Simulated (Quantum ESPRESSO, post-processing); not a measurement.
# 1T-SnSSe, 1 layer: a series in the field along the normal, part 4 of 4

Wanted: a table for 1T-SnSSe, 1 layer against the field along the normal, and what can be fitted to it.

Quantum ESPRESSO 7.5; plane-wave DFT, PBE, PseudoDojo fully relativistic norm-conserving pseudopotentials.

So far. Step 2 (Variable-cell relaxation of the reference):  The last row is no step: it is a fresh SCF in the final cell with a new plane-wave basis, +12 meV from the row before, a sign that the cell is biased by the basis (Pulay stress). Step 5 (Band structure, 0 V/Å): Along this path the valence top lies at Γ and the conduction bottom at M.

### Step 7. SCF with pw.x, 0.3 V/Å

The input, m5.scf.in:

```
&control
  prefix = 'm5.scf'
  outdir = './out'
  pseudo_dir = './pseudo'
  calculation = 'scf'
  tprnfor = .true.
  tefield = .true.
  dipfield = .true.
/
&system
  ibrav = 0
  nat = 3
  ntyp = 3
  ecutwfc = 78
  ecutrho = 312
  occupations = 'smearing'
  smearing = 'fd'
  degauss = 0.002
  edir = 3
  emaxpos = 0.97
  eopreg = 0.04
  eamp = 0.00583407
  noncolin = .true.
  lspinorb = .true.
  nbnd = 42
/
&electrons
  conv_thr = 1e-09
  mixing_beta = 0.4
  electron_maxstep = 120
  mixing_mode = 'plain'
  startingpot = 'file'
/
ATOMIC_SPECIES
  Se  78.9710  Se.dojo-fr-pbe-0.4-standard.upf
  Sn  118.7100  Sn.dojo-fr-pbe-0.4-standard.upf
  S   32.0600  S.dojo-fr-pbe-0.4-standard.upf
CELL_PARAMETERS angstrom
  3.72504734600000 0.00000000000000 0.00000000000000
  -1.86252367300000 3.22598563200000 0.00000000000000
  0.00000000000000 0.00000000000000 19.04787102000000
ATOMIC_POSITIONS crystal
  Se  0.666666666700 0.333333333300 0.419577295000
  Sn  0.000000000000 0.000000000000 0.505032097400
  S   0.333333333300 0.666666666700 0.582189704500
K_POINTS automatic
  6 6 1 0 0 0
```

On the command line:

```
> cp -r out/m0.scf.save out/m5.scf.save
> OMP_NUM_THREADS=1 mpirun -n 4 pw.x -nk 2 -in m5.scf.in > m5.scf.out
```

Log:

```text
[banner, memory and clock lines left out]
Program PWSCF v.7.5 starts
[...]
number of electrons       =        36.00
     number of Kohn-Sham states=           42
     kinetic-energy cutoff     =      78.0000  Ry
     charge density cutoff     =     312.0000  Ry
[...]
number of k points=    20  Fermi-Dirac smearing, width (Ry)=  0.0020
[...]
Dense  grid:   143771 G-vectors     FFT dimensions: (  40,  40, 216)
     The initial density is read from file :
[...]
Starting wfcs are   44 randomized atomic wfcs
[...]
estimated scf accuracy    <       0.07165685 Ry
[...]
estimated scf accuracy    <       0.59096092 Ry
[...]
estimated scf accuracy    <       0.00023695 Ry
[...]
estimated scf accuracy    <       0.00019405 Ry
[...]
estimated scf accuracy    <       0.00000452 Ry
[...]
estimated scf accuracy    <       0.00000149 Ry
[...]
estimated scf accuracy    <       0.00000012 Ry
[...]
estimated scf accuracy    <       0.00000005 Ry
[...]
estimated scf accuracy    <          6.5E-09 Ry
[...]
Computed dipole along edir(3) :
        Dipole                0.1503 Ry au,          0.3820 Debye
        Dipole field          0.0012 Ry au,
        E field amplitude [Ha a.u.]:  5.8341E-03
        Potential amp.        0.3187 Ry
        Total length         34.5554 bohr
[...]
the Fermi energy is    -1.1558 ev
!    total energy              =    -422.11186478 Ry
     estimated scf accuracy    <          8.6E-10 Ry
     smearing contrib. (-TS)   =      -0.00000000 Ry
     internal energy E=F+TS    =    -422.11186478 Ry
[...]
one-electron contribution =   -1551.17874966 Ry
     hartree contribution      =     778.14560526 Ry
     xc contribution           =     -98.86598849 Ry
     ewald contribution        =     449.78883812 Ry
     electric field correction =      -0.00157001 Ry
     convergence has been achieved in  10 iterations
[...]
Total force =     0.007421     Total SCF correction =     0.000287
[...]
```

It took 3 min on 4 MPI ranks of Arm Neoverse V1, shared host; peak memory 1.3 GiB.

Numbers from this step:

- free energy: -5743.1245 eV
- Fermi energy: -1.156 eV
- dipole along the normal: 0.07953 e·Å
- valence top, on the run's zero: -1.524 eV
- conduction bottom, on the run's zero: -0.7578 eV
- gap by band count: 0.7663 eV

### Step 8. Ground state, 0.4 V/Å

m6.scf.in, as its differences from the input of step 7:

```diff
@@ -1,3 +1,3 @@
 &control
-  prefix = 'm5.scf'
+  prefix = 'm6.scf'
   outdir = './out'
@@ -21,3 +21,3 @@
   eopreg = 0.04
-  eamp = 0.00583407
+  eamp = 0.00777876
   noncolin = .true.
```

On the command line:

```
> cp -r out/m0.scf.save out/m6.scf.save
> OMP_NUM_THREADS=1 mpirun -n 4 pw.x -nk 2 -in m6.scf.in > m6.scf.out
```

Log:

```text
[banner, memory and clock lines left out]
Program PWSCF v.7.5 starts
[...]
number of electrons       =        36.00
     number of Kohn-Sham states=           42
     kinetic-energy cutoff     =      78.0000  Ry
     charge density cutoff     =     312.0000  Ry
[...]
number of k points=    20  Fermi-Dirac smearing, width (Ry)=  0.0020
[...]
Dense  grid:   143771 G-vectors     FFT dimensions: (  40,  40, 216)
     The initial density is read from file :
[...]
Starting wfcs are   44 randomized atomic wfcs
[...]
estimated scf accuracy    <       0.12827897 Ry
[...]
estimated scf accuracy    <       1.17426539 Ry
[...]
estimated scf accuracy    <       0.00064286 Ry
[...]
estimated scf accuracy    <       0.00058898 Ry
[...]
estimated scf accuracy    <       0.00003115 Ry
[...]
estimated scf accuracy    <       0.00000427 Ry
[...]
estimated scf accuracy    <       0.00000034 Ry
[...]
estimated scf accuracy    <       0.00000009 Ry
[...]
estimated scf accuracy    <       0.00000001 Ry
[...]
estimated scf accuracy    <          2.2E-09 Ry
[...]
Computed dipole along edir(3) :
        Dipole                0.2143 Ry au,          0.5446 Debye
        Dipole field          0.0017 Ry au,
        E field amplitude [Ha a.u.]:  7.7788E-03
        Potential amp.        0.4171 Ry
        Total length         34.5554 bohr
[...]
the Fermi energy is    -1.1528 ev
!    total energy              =    -422.11257395 Ry
     estimated scf accuracy    <          1.6E-10 Ry
     smearing contrib. (-TS)   =      -0.00000000 Ry
     internal energy E=F+TS    =    -422.11257394 Ry
[...]
one-electron contribution =   -1551.23120010 Ry
     hartree contribution      =     778.19828008 Ry
     xc contribution           =     -98.86553223 Ry
     ewald contribution        =     449.78883812 Ry
     electric field correction =      -0.00295982 Ry
     convergence has been achieved in  11 iterations
[...]
Total force =     0.008451     Total SCF correction =     0.000075
[...]
```

It took 3.2 min on 4 MPI ranks; peak memory 1.3 GiB.

Read from the output:

- free energy: -5743.1341 eV
- Fermi energy: -1.153 eV
- dipole along the normal: 0.1134 e·Å
- valence top, on the run's zero: -1.525 eV
- conduction bottom, on the run's zero: -0.7512 eV
- gap by band count: 0.7734 eV

### Step 9. The series side by side

The series in one table, energies over the lowest:

```tsv
the field along the normal	dipole (e Å)	gap along the path (eV)	upper vacuum line at the top atoms, over the zero (eV)	lower vacuum line at the bottom atoms, over the zero (eV)	energy (eV)
-0.2 V/Å	-0.08877	0.7303	6.265	5.547	0.0073
-0.1 V/Å	-0.05509	0.7374	6.179	5.659	0.0145
0 V/Å	-0.02144	0.7448	6.094	5.771	0.0184
0.1 V/Å	0.01216	0.7522	6.012	5.885	0.0188
0.2 V/Å	0.04593	0.7591	5.929	6.001	0.0159
0.3 V/Å	0.07953	0.7666	5.848	6.117	0.0096
0.4 V/Å	0.1134	0.7733	5.768	6.236	0.0000
```

### Step 10. A check by hand

4πα/A = 180.95 × 0.3362 e Å²/V / 12.017 Å² = 5.06 Å.

In linear response the energy changes by −(p₀ + p)E/2: at 0.2 V/Å, −(-0.0214 + 0.0459) × 0.2/2 = -0.0024 eV; the runs give -0.0024 eV.

### Step 11. Outcome

| Property | Result |
| --- | --- |
| 4πα/A from the weak fields | 5.06 Å |
| gap along the path, at -0.2 V/Å and at 0.4 V/Å | 0.73, 0.77 eV |
| upper vacuum line at the top atoms, over the zero, at -0.2 V/Å and at 0.4 V/Å | 6.26, 5.77 eV |
| lower vacuum line at the bottom atoms, over the zero, at -0.2 V/Å and at 0.4 V/Å | 5.55, 6.24 eV |

In words: The series holds 7 members; 4πα/A from the weak fields: 5.06 Å (PBE, PseudoDojo fully relativistic norm-conserving). The strongest fields leave the weak-field line by 0.3 % of the induced dipole. From -0.2 V/Å to 0.4 V/Å the gap along the path rises from 0.73 to 0.77 eV. From -0.2 V/Å to 0.4 V/Å the upper vacuum line at the top atoms, over the zero falls from 6.26 to 5.77 eV. From -0.2 V/Å to 0.4 V/Å the lower vacuum line at the bottom atoms, over the zero rises from 5.55 to 6.24 eV. Ions are held; semilocal gaps are too small; in strong fields empty levels can belong to the vacuum.

[Logs are printed without paths, hosts, clocks, repeated set-up lines and the standing remarks that a program may print on its own settings, such as how far it seeks lower states.]

[Hosts, paths, dates, database ids (printed as entryN), source tags and the programs' standing remarks are cut or masked in the printed files.]

[Maps of the electrostatic potential energy from the unnamed code leave out the sawtooth potential of an applied field or a dipole correction, so their vacuum need not be flat; planar profiles and work functions include it.]
